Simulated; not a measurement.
**What Ca2C (model cell, started as antifluorite) distorts into**

Aim: this structure of Ca2C (model cell, started as antifluorite) is to be tested for unstable modes, and one is followed downhill.

Main program and level: unnamed code; DFT PBEsol, scalar-relativistic, plane waves, PAW.

The structure was built from a prototype and need not be the compound's stable phase.

### 1. The structure

Symmetry: Fm-3m, No. 225, cubic system. The conventional cell has a = 6.205 Å, b = 6.205 Å, c = 6.205 Å, α = 90.00°, β = 90.00°, γ = 90.00°. Nearest to C lie 8 Ca at 2.69 Å. Ca has 4 C at 2.69 Å nearest. Farther neighbours are not listed.

Structure file:

```cif
data_structure
_symmetry_space_group_name_H-M 'P 1'
_symmetry_Int_Tables_number 1
_cell_length_a 4.3877
_cell_length_b 4.3877
_cell_length_c 4.3877
_cell_angle_alpha 60.000
_cell_angle_beta 60.000
_cell_angle_gamma 60.000
_cell_volume 59.73
loop_
_atom_site_label
_atom_site_type_symbol
_atom_site_fract_x
_atom_site_fract_y
_atom_site_fract_z
_atom_site_occupancy
C1 C 0.00000 0.00000 0.00000 1
Ca2 Ca 0.25000 0.25000 0.25000 1
Ca3 Ca 0.75000 0.75000 0.75000 1
```

### 2. Phonons on a q mesh

The cell comes from relaxations at this level that are not shown. Stability and thermal properties need the whole zone. Linear response on a 4×4×4 q mesh gives force constants as far as a supercell of that size would.

input.yaml

```yaml
crystal:
  lattice:
    - [0.0, 3.1025879259, 3.1025879259]
    - [3.1025879259, 0.0, 3.1025879259]
    - [3.1025879259, 3.1025879259, 0.0]
  atoms:
    - { symbol: C, position: [0.0, 0.0, 0.0] }
    - { symbol: Ca, position: [0.25, 0.25, 0.25] }
    - { symbol: Ca, position: [0.75, 0.75, 0.75] }
kpoints:
  mp_grid: { grid: [12, 12, 12] }
hamiltonian:
  xc: pbesol
scf:
  occupations: { method: gaussian, width: 0.01 }
output:
  eigenvalues: true
phonons:
  method: dfpt
  qmesh: [4, 4, 4]
  temperatures: { t_max: 1000, t_step: 50 }
  qpath:
    path:
      - [[0.0, 0.0, 0.0], [0.5, 0.0, 0.5], [0.625, 0.25, 0.625]]
      - [[0.375, 0.375, 0.75], [0.0, 0.0, 0.0], [0.5, 0.5, 0.5], [0.5, 0.25, 0.75], [0.5, 0.0, 0.5]]
    npoints: 10
```

On the command line:

```console
> dft run input.yaml --threads 4 --pin off --max-ram 7168MiB --backend cpu --events-out ev --progress --plain --runs-dir out
```

Numbers of over 12 decimals in the logs are rounded to 6 here.

The log of the run:

```text
Warning: phonons: the dynamical matrix that this run interpolates holds no multipole term above the dipole-dipole one, and a site of this crystal is no centre of inversion, so its interpolated transverse optical and acoustic branches and sound speeds can stay off near Gamma, and the density of states and the thermodynamics with them. What a run solves at a wave vector of phonons.qpoints, Gamma apart, where the deck admits one, is free of this, and under fd what a larger phonons.supercell samples
Engine: dft, aarch64-unknown-linux-gnu
Pseudopotentials: kind: paw
Pseudopotential: C, paw, valence charge 4, recommended cutoff 420 eV (normal), C.paw
Pseudopotential: Ca, paw, valence charge 10, recommended cutoff 420 eV (normal), Ca.paw
Functional definition: PBEsol
  exchange = pbesol_x
  correlation = pbesol_c
Crystal: 3 atoms, lattice volume = 59.731 Å³
Basis set: ecut = 420 eV, 1211 PW (Γ), exchange–correlation on 60×60×60 points (8 copies of the dense FFT grid, shifted against one another)
Bands: 16, of which v1, the nominal top of the filled ones, is band 12 counted from 1 (11 counted from 0)
Symmetry: 48 space group operations
k-points: 72 of 1728
Non-local potential: C, projectors of the file, l = 0: 2, l = 1: 2, l = 2: 1
Non-local potential: Ca, projectors of the file, l = 0: 3, l = 1: 2, l = 2: 2
PAW form: soft (Blöchl's): semilocal exchange-correlation on the pseudo side does not see the compensation charge
PAW frozen core: C, regenerated for the run's functional, and the local potential with it (the file was generated under x = pbe(κ = 0.804, μ = 0.219515), c = pbe(β = 0.066725))
PAW frozen core: Ca, regenerated for the run's functional, and the local potential with it (the file was generated under x = pbe(κ = 0.804, μ = 0.219515), c = pbe(β = 0.066725))
PAW one-centre angular grid: C, 110 points (default); XC on 64 Gauss nodes
PAW one-centre angular grid: Ca, 110 points (default); XC on 64 Gauss nodes
Initial density: superposition of atomic densities (neutral atoms: chi_scale 0, normalization atom), corrected by the library's trained network
Initial wavefunctions: pseudopotential atomic-orbital guess
Functional: x = pbesol(κ = 0.804, μ = 0.123457), c = pbesol(β = 0.046)
SCF iter   1: F=—  HF=-3833.247288 eV  |F-HF|=—  |Δ(HF+E_count)|=         —  Δρ=3.94e-3  dr2=9.18e-3  ethr=1.77e-3  ⟨swp⟩=6.8  Hψ=7072  notcnv=0
preconditioner: auto → none  [insulator: Δε(μ)=0.150 eV  Ē_g=5.507 eV  σ=0.010 eV  W_gap=1.00  n_scr=14 (ndim 8)  ℏωp=13.6 eV  f_vac=0.000  D(μ)=0.00/eV (n_scr^D=0)  ε∞_Penn≈7.1]
SCF iter   2: F=—  HF=-3833.245921 eV  |F-HF|=—  |Δ(HF+E_count)|=   1.37e-3  Δρ=1.58e-3  dr2=1.53e-3  ethr=3.82e-5  ⟨swp⟩=3.0  Hψ=2848  notcnv=0
SCF iter   3: F=—  HF=-3833.246366 eV  |F-HF|=—  |Δ(HF+E_count)|=   4.45e-4  Δρ=1.42e-3  dr2=2.29e-3  ethr=6.37e-6  ⟨swp⟩=2.0  Hψ=1729  notcnv=0
SCF iter   4: F=—  HF=-3833.245946 eV  |F-HF|=—  |Δ(HF+E_count)|=   4.20e-4  Δρ=2.91e-4  dr2=4.05e-5  ethr=6.37e-6  ⟨swp⟩=2.0  Hψ=1708  notcnv=0
SCF iter   5: F=—  HF=-3833.245956 eV  |F-HF|=—  |Δ(HF+E_count)|=   9.70e-6  Δρ=1.34e-4  dr2=2.50e-5  ethr=1.69e-7  ⟨swp⟩=2.0  Hψ=1421  notcnv=0
SCF iter   6: F=—  HF=-3833.245954 eV  |F-HF|=—  |Δ(HF+E_count)|=   2.05e-6  Δρ=5.29e-5  dr2=3.92e-6  ethr=1.04e-7  ⟨swp⟩=2.0  Hψ=1309  notcnv=0
SCF iter   7: F=—  HF=-3833.245954 eV  |F-HF|=—  |Δ(HF+E_count)|=   2.87e-7  Δρ=7.57e-6  dr2=7.76e-8  ethr=1.63e-8  ⟨swp⟩=2.0  Hψ=1353  notcnv=0
SCF iter   8: F=—  HF=-3833.245953 eV  |F-HF|=—  |Δ(HF+E_count)|=   6.91e-7  Δρ=5.44e-7  dr2=3.46e-10  ethr=3.24e-10  ⟨swp⟩=2.0  Hψ=1402  notcnv=0
SCF iter   9: F=-3833.245953 eV  HF=-3833.245953 eV  |F-HF|=9.09e-13  |Δ(HF+E_count)|=  4.55e-11  Δρ=3.99e-8  dr2=1.71e-12  ethr=1.00e-12  ⟨swp⟩=4.0  Hψ=5252  notcnv=0
SCF 1 converged in 9 iterations: F = -3833.245953 eV  dr2 = 1.71e-12
  greatest PAW one-centre occupation: 0.996 electrons in one spin orbital (limit 2), on the Ca atom at site 2 (counted from 0), in its partial waves of l = 0
Initial density: read from a saved state, or passed on in memory by an earlier SCF of this step, an earlier step, the calling program or the single point that the run made first
iter 1 solved again at ethr=1.78e-6 eV; its pass at ethr=3.10e-3 eV (dr2=4.28e-4 eV) is discarded
[...]
eigensolver tolerance schedule: the retry pair's looser diagonalisation over-reported the residual by 2263765.77 of it (diagonalisation noise at an unbounded share of the residual, at the tolerance the schedule requests for it); recorded, not acted on — ethr = c·dr2/N_el stays at c = 1.0e-1
preconditioner: auto → none  [insulator: Δε(μ)=0.162 eV  Ē_g=5.505 eV  σ=0.010 eV  W_gap=1.00  n_scr=14 (ndim 8)  ℏωp=13.6 eV  f_vac=0.000  D(μ)=0.00/eV (n_scr^D=0)  ε∞_Penn≈7.1]
[...]
SCF iter   4: F=—  HF=-3833.245953 eV  |F-HF|=—  |Δ(HF+E_count)|=  4.55e-13  Δρ=2.15e-7  dr2=1.91e-11  ethr=1.00e-12  ⟨swp⟩=2.0  Hψ=1912  notcnv=0
SCF iter   5: F=-3833.245953 eV  HF=-3833.245953 eV  |F-HF|=9.09e-13  |Δ(HF+E_count)|=  1.36e-12  Δρ=1.15e-7  dr2=5.33e-12  ethr=1.00e-12  ⟨swp⟩=1.0  Hψ=2592  notcnv=0
SCF 2 converged in 5 iterations: F = -3833.245953 eV  dr2 = 5.33e-12
k-points: 163 of 1728 (irreducible under 8 space group operations, time reversal used)
iter 1 solved again at ethr=1.72e-6 eV; its pass at ethr=3.10e-3 eV (dr2=4.12e-4 eV) is discarded
SCF iter   1: F=—  HF=-3833.245953 eV  |F-HF|=—  |Δ(HF+E_count)|=         —  Δρ=5.48e-7  dr2=2.56e-10  ethr=1.72e-6  ⟨swp⟩=2.4  Hψ=18731  notcnv=0  defer=296
eigensolver tolerance schedule: the retry pair's looser diagonalisation over-reported the residual by 1608420.57 of it (diagonalisation noise at an unbounded share of the residual, at the tolerance the schedule requests for it); recorded, not acted on — ethr = c·dr2/N_el stays at c = 1.0e-1
preconditioner: auto → none  [insulator: Δε(μ)=0.162 eV  Ē_g=5.505 eV  n_scr=14 (ndim 8)  ℏωp=13.6 eV  f_vac=0.000  ε∞_Penn≈7.1]
SCF iter   2: F=—  HF=-3833.245953 eV  |F-HF|=—  |Δ(HF+E_count)|=   4.21e-7  Δρ=9.13e-7  dr2=9.62e-10  ethr=1.07e-12  ⟨swp⟩=4.4  Hψ=7475  notcnv=0  defer=141
SCF iter   3: F=-3833.245953 eV  HF=-3833.245953 eV  |F-HF|=3.00e-11  |Δ(HF+E_count)|=  1.63e-10  Δρ=2.84e-7  dr2=5.80e-11  ethr=1.00e-12  ⟨swp⟩=4.1  Hψ=12648  notcnv=0
SCF 3 converged in 3 iterations: F = -3833.245953 eV  dr2 = 5.80e-11
NSCF: frozen V_eff on 163 k-points
NSCF: frozen V_eff on 84 k-points
DFPT response loops at Γ: preconditioner auto → none (the input reference at scf.mixing.eps_inf says where Resta's filter doesn't serve); β = 0.50; Broyden in place of MSR1
[...]
DFPT response loops at q = (0, 0, 0) (fractional): mixed as the last ones told, above
NSCF: frozen V_eff on 1872 k-points
DFPT response loops at q = (0, 0, 0.25) (fractional): preconditioner auto → Resta (q_TF=auto, 2.344 Å⁻¹)  ε∞=19.2 (no band partly filled); β = 1.00, the filter's whole step (`scf.mixing.beta` (0.50) is not read by the response loops at its default; to damp them type it under 1.00, their step now; it binds the ground state too); Broyden in place of MSR1
NSCF: frozen V_eff on 952 k-points
DFPT response loops at q = (0, 0, -0.5) (fractional): mixed as the last ones told, above
NSCF: frozen V_eff on 1020 k-points
DFPT response loops at q = (0, 0.25, 0.25) (fractional): mixed as the last ones told, above
NSCF: frozen V_eff on 3456 k-points
DFPT response loops at q = (0, 0.25, -0.5) (fractional): mixed as the last ones told, above
NSCF: frozen V_eff on 1872 k-points
DFPT response loops at q = (0, 0.25, -0.25) (fractional): mixed as the last ones told, above
NSCF: frozen V_eff on 560 k-points
DFPT response loops at q = (0, -0.5, -0.5) (fractional): mixed as the last ones told, above
NSCF: frozen V_eff on 1020 k-points
DFPT response loops at q = (0.25, -0.5, -0.25) (fractional): mixed as the last ones told, above
SCF converged after 9 iterations
Free energy (F): -3833.245953 eV
Harris-Foulkes:  -3833.245953 eV  (|F-HF|=9.09e-13)
Internal energy: -3833.245953 eV  (E = F + TS)
E sigma→0 (E₀):  -3833.245953 eV
Fermi energy:    7.910779 eV
--- Per-component energies (eV) ---
  E_band       = -246.274124
  E_kinetic    = 642.082786
  E_local      = -1477.988667  (includes V_loc(G=0)·N_el)
  E_nonlocal   = 156.256642
  E_hartree    = 484.336595
  E_xc         = -319.180070
  E_vxc        = -399.831762  (∫ρ·V_xc dr)
  E_paw        = -1768.179778  (= ΣΔE_a)
  E_vpaw       = -135.466314  (= ΣTr[D̂ρ^β])
  E_aug_tail   = -0.000007  (compensation charges beyond the density's cutoff)
  E_ewald      = -1550.832143
  E_core_change = 0.258689  (= ΣΔE_core)
  E_smearing   = -0.000000  (= −TS)
  E_closure    = -0.000000  (closes the sum)
  Σ components = -3833.245953   (vs F -3833.245953, Δ=0.00e0)
--- Band table (eV; the first three rows and the last of 72) ---
  k-point 0: bands = [... 8 lower, -0.5619, 6.6907, 6.6907, 6.6907, 8.6942, 9.6384, 9.6384, 13.7406]
  k-point 1: bands = [... 8 lower, -0.5177, 6.5130, 6.7315, 6.7315, 9.0250, 9.6821, 9.6821, 13.3153]
  k-point 2: bands = [... 8 lower, -0.3970, 6.2034, 6.8463, 6.8463, 9.7584, 9.8137, 9.8137, 12.6590]
  k-point 71: bands = [... 8 lower, 0.2472, 6.6721, 6.6721, 7.6377, 8.3184, 10.8592, 10.8592, 12.1022]
--- Phonons (Γ-DFPT): 2 representative perturbations + reference (Σ response iterations 6) ---
  ASR residual: 2.708e-5 → 0.000e0 eV/Å²; symmetrization residual: 3.475e-7 eV/Å²
  ASR residual per site (eV/Å²): 2.71e-5 5.02e-6 5.02e-6
  Γ frequencies (cm⁻¹): 0.00 0.00 0.00 224.53 224.53 224.53 251.36 251.36 251.36
  Unit cell's response to a homogeneous field: 3 representative field directions (Σ response iterations 12)
  ε∞ (high-frequency dielectric tensor):
       15.528406     0.000000    -0.000000
        0.000000    15.528406    -0.000000
       -0.000000    -0.000000    15.528406
  ε⁰ (static dielectric tensor): not given — the deck does not say what the cell's rigid motions are, and on a molecule in a box or a wire the rigid rotations would enter the sum over the modes at Γ. For a crystal or a slab, whose only rigid motions are the translations, set phonons.rigid_motions: translations.
  Born effective charges Z* (e; rows j = field, columns β = displacement):
    site 0:
        -4.31415    0.00000    0.00000
         0.00000   -4.31415    0.00000
        -0.00000   -0.00000   -4.31415
    site 1:
         2.15708   -0.00000   -0.00000
        -0.00000    2.15708   -0.00000
         0.00000    0.00000    2.15708
    site 2:
         2.15708    0.00000   -0.00000
         0.00000    2.15708   -0.00000
         0.00000    0.00000    2.15708
  Z* charge neutrality: 1.142e-3 e pre-enforcement
  solved inside a basis spanned on the 12×12×12 k-mesh, on 12×12×12 k-points, its susceptibility summed on 16×16×16: ε∞ is read to err by 5.5e-2, Z* by 1.8e-2 e; Z* is corrected for what the basis lacks
  optical modes at Γ without the LO–TO term, one row a degenerate level:
      ω (cm⁻¹)  modes    IR ((D/Å)²/amu)
        224.53      3             0.0000
        251.36      3           123.3203
  optical modes at Γ + LO–TO along q̂ = [1.0000, 0.0000, 0.0000]:
      ω (cm⁻¹)  modes    IR ((D/Å)²/amu)
        224.53      3             0.0000
        251.36      2            82.2135
        397.12      1            41.1068
  optical modes at Γ + LO–TO along q̂ = [0.0000, 1.0000, 0.0000]:
      ω (cm⁻¹)  modes    IR ((D/Å)²/amu)
        224.53      3             0.0000
        251.36      2            82.2135
        397.12      1            41.1068
  optical modes at Γ + LO–TO along q̂ = [0.0000, 0.0000, 1.0000]:
      ω (cm⁻¹)  modes    IR ((D/Å)²/amu)
        224.53      3             0.0000
        251.36      2            82.2135
        397.12      1            41.1068
--- Phonons (arbitrary-q DFPT): 8 irreducible q on the 4×4×4 mesh ---
  q = [0.0000, 0.0000, 0.0000] (star 1, of the zone-centre solve; hermiticity 1.61e-7, symmetrization 1.69e-14): 0.00 0.00 0.00 224.53 224.53 224.53 251.36 251.36 251.36
  q = [0.0000, 0.0000, 0.2500] (star 8, 2 solved perturbations on 936 of 1728 k-point pairs; hermiticity 1.12e-7, symmetrization 8.89e-14): 101.13 101.13 117.09 210.49 210.49 213.62 249.69 249.69 412.27
  q = [0.0000, 0.0000, -0.5000] (star 4, 2 solved perturbations on 476 of 1728 k-point pairs; hermiticity 1.07e-7, symmetrization 5.80e-14): 156.64 167.24 167.24 189.21 189.21 211.50 232.73 232.73 401.25
  q = [0.0000, 0.2500, 0.2500] (star 6, 4 solved perturbations in 1608 linear systems a pass and spin channel, the states on 510 of 1728 k-point pairs; hermiticity 1.24e-7, symmetrization 6.47e-14): 59.52 59.52 152.83 192.78 219.26 219.26 273.92 273.92 416.89
  q = [0.0000, 0.2500, -0.5000] (star 24, 4 solved perturbations in 5328 linear systems a pass and spin channel, the states on 1728 of 1728 k-point pairs; hermiticity 4.51e-8, symmetrization 5.88e-14): 81.28 113.29 114.19 209.76 210.68 254.80 260.03 300.46 386.87
  q = [0.0000, 0.2500, -0.2500] (star 12, 4 solved perturbations in 2892 linear systems a pass and spin channel, the states on 936 of 1728 k-point pairs; hermiticity 3.79e-8, symmetrization 7.62e-14): 61.63 157.31 170.61 182.80 185.21 226.90 250.36 309.25 390.69
  q = [0.0000, -0.5000, -0.5000] (star 3, 4 solved perturbations in 886 linear systems a pass and spin channel, the states on 280 of 1728 k-point pairs; hermiticity 5.61e-9, symmetrization 1.56e-13): -59.69 84.06 84.06 206.92 206.92 281.23 281.23 300.66 387.22
  q = [0.2500, -0.5000, -0.2500] (star 6, 4 solved perturbations in 1544 linear systems a pass and spin channel, the states on 510 of 1728 k-point pairs; hermiticity 1.55e-8, symmetrization 8.90e-14): -18.03 60.83 175.73 175.73 207.90 275.32 297.76 339.83 339.83
  sum rule: each row above includes the acoustic sum rule's correction from the zone centre's row sums; it moved no ω² by more than (0.78 cm⁻¹)²
  mesh force constants: q→R imaginary residual 8.62e-18; ASR residual 2.708e-5 → 0.000e0 eV/Å²; symmetrization residual 3.553e-15 eV/Å²
  interpolated dispersion: 63 rows × 9 modes
  density of states and harmonic sums: on the 20×20×20 q-mesh, interpolated from the force constants of a 4×4×4 supercell (with the dipole–dipole term)
  largest difference from the sums on the solved wave vectors: F 2.57e-2 eV, S 3.29e-5 and C_V 7.42e-6 eV/K
  zero-point energy: 0.118034 eV/cell   skipped modes (ω ≤ 0): 34, of them read as no rigid motion or as one in doubt: 31 (1.039e-1 modes/cell left out, lowest -59.69 cm⁻¹)   left out of the sums: 1.16e-2 of the cell's modes: C_V's classical limit lies that fraction below 3 k_B per atom; for a crystal, a wire or a layer, F and S can be off by more, and a phonons.interpolated_qmesh denser along its periods is the remedy for the sampling
```

It took 5 min on 4 threads of Arm Neoverse V2, shared host; peak memory 3.8 GiB; 19 min of CPU time.

In the SCF lines HF is the Harris–Foulkes energy and dr2 the Hartree energy of the density residual, in eV; the loop may stop once dr2 is under the threshold and the program's other checks hold. Hψ counts applications of the Hamiltonian.

This step gave:

```
gap on the k-mesh                                       : 0.1623 eV
volume per atom                                         : 19.91 Å³
sum-rule residual before enforcement                    : 2.71e-5 eV/Å²
lowest frequency on the path                            : -59.69 cm⁻¹
point group                                             : m-3m
highest frequency on the path or at a solved wavevector : 416.9 cm⁻¹
highest optical mode at the zone centre (no LO-TO term) : 251.4 cm⁻¹
lowest optical zone-centre mode                         : 224.5 cm⁻¹
lowest mode on the q mesh (acoustic modes at Γ apart)   : -59.69 cm⁻¹
```

Frequencies (cm⁻¹) solved at each irreducible wavevector; negative means imaginary. Frequencies by wavevector, by row:

| q in reciprocal lattice units | star | mode 1 | mode 2 | mode 3 | mode 4 | mode 5 | mode 6 | mode 7 | mode 8 | mode 9 |
| --- | --- | --- | --- | --- | --- | --- | --- | --- | --- | --- |
| 0 0 0 | 1 | 0 | 0 | 0 | 224.5 | 224.5 | 224.5 | 251.4 | 251.4 | 251.4 |
| 0 0 0.25 | 8 | 101.1 | 101.1 | 117.1 | 210.5 | 210.5 | 213.6 | 249.7 | 249.7 | 412.3 |
| 0 0 -0.5 | 4 | 156.6 | 167.2 | 167.2 | 189.2 | 189.2 | 211.5 | 232.7 | 232.7 | 401.2 |
| 0 0.25 0.25 | 6 | 59.5 | 59.5 | 152.8 | 192.8 | 219.3 | 219.3 | 273.9 | 273.9 | 416.9 |
| 0 0.25 -0.5 | 24 | 81.3 | 113.3 | 114.2 | 209.8 | 210.7 | 254.8 | 260 | 300.5 | 386.9 |
| 0 0.25 -0.25 | 12 | 61.6 | 157.3 | 170.6 | 182.8 | 185.2 | 226.9 | 250.4 | 309.2 | 390.7 |
| 0 -0.5 -0.5 | 3 | -59.7 | 84.1 | 84.1 | 206.9 | 206.9 | 281.2 | 281.2 | 300.7 | 387.2 |
| 0.25 -0.5 -0.25 | 6 | -18 | 60.8 | 175.7 | 175.7 | 207.9 | 275.3 | 297.8 | 339.8 | 339.8 |

Interpolated from a 4×4×4 q mesh, with the LO-TO term (at Γ the limit along the path; where Γ stands inside the path, tables give the limit on arrival). Phonon branches along the path, in cm⁻¹:

| point | branch 1 | branch 2 | branch 3 | branch 4 | branch 5 | branch 6 | branch 7 | branch 8 | branch 9 |
| --- | --- | --- | --- | --- | --- | --- | --- | --- | --- |
| Γ | 0 | 0 | 0 | 224 | 224 | 224 | 251 | 251 | 397 |
| halfway | 60 | 60 | 153 | 193 | 219 | 219 | 274 | 274 | 417 |
| X | -60 | 84 | 84 | 207 | 207 | 281 | 281 | 301 | 387 |
| halfway | -54 | 91 | 94 | 207 | 210 | 276 | 288 | 302 | 381 |
| U | -28 | 109 | 117 | 207 | 209 | 259 | 280 | 329 | 365 |
| jump to K | -28 | 109 | 117 | 207 | 209 | 259 | 280 | 329 | 365 |
| halfway | 62 | 144 | 152 | 183 | 193 | 237 | 239 | 282 | 407 |
| Γ | 0 | 0 | 0 | 224 | 224 | 224 | 251 | 251 | 397 |
| halfway | 101 | 101 | 117 | 210 | 210 | 214 | 250 | 250 | 412 |
| L | 157 | 167 | 167 | 189 | 189 | 212 | 233 | 233 | 401 |
| halfway | 93 | 106 | 170 | 181 | 213 | 247 | 252 | 305 | 381 |
| W | -18 | 61 | 176 | 176 | 208 | 275 | 298 | 340 | 340 |
| halfway | -48 | 76 | 119 | 208 | 208 | 280 | 295 | 298 | 375 |
| X | -60 | 84 | 84 | 207 | 207 | 281 | 281 | 301 | 387 |

The phonon branches as a text plot (rows in cm⁻¹):

```
    407 |***********           *********************
    387 |           ****     **                     ***       ***
    367 |               *** *                          **   **
    347 |                  *                             ***
    328 |                ** *                          **  *
    308 |            ****    **                       *   * *****
    288 |       ***********    **                    *   * ******
    268 |   ****  **   ******    ***                *  ******
    248 |***     *         * ******************   ** ***
    228 |********           ***************    *******
    208 |  *    *************    ****      **********************
    189 |   *  *            ******             *********   *
    169 |    **              ***                ************
    149 |    ***            *** *             ******        *
    129 |   *   *          **    *           **     **       *
    109 |               ***      ***        *        **       *
     89 |  *     ********         **       *          ***      **
     69 |      ***           ****   *     *            * ******
     50 | *  **             *    ****    *              *
     30 |  **     **       *        **  *
     10 |**                          ***                 *
    -10 |                                                 *
    -30 |                **                                **
    -50 |           *****                                    ****
         Γ           X  U|K            Γ         L        W     X
```

Symmetry leaves 8 wavevectors to solve. The lowest mode among them, the acoustic zeros apart, lies at q = (0, -0.5, -0.5) and is imaginary, 59.7i cm⁻¹, so the energy falls along it.

[end of part 1 of 2]

[Logs are printed without paths, hosts, clocks, repeated set-up lines and the standing remarks that a program may print on its own settings, such as how far it seeks lower states.]

[Hosts, paths, dates, database ids (printed as entryN), source tags and the programs' standing remarks are cut or masked in the printed files.]
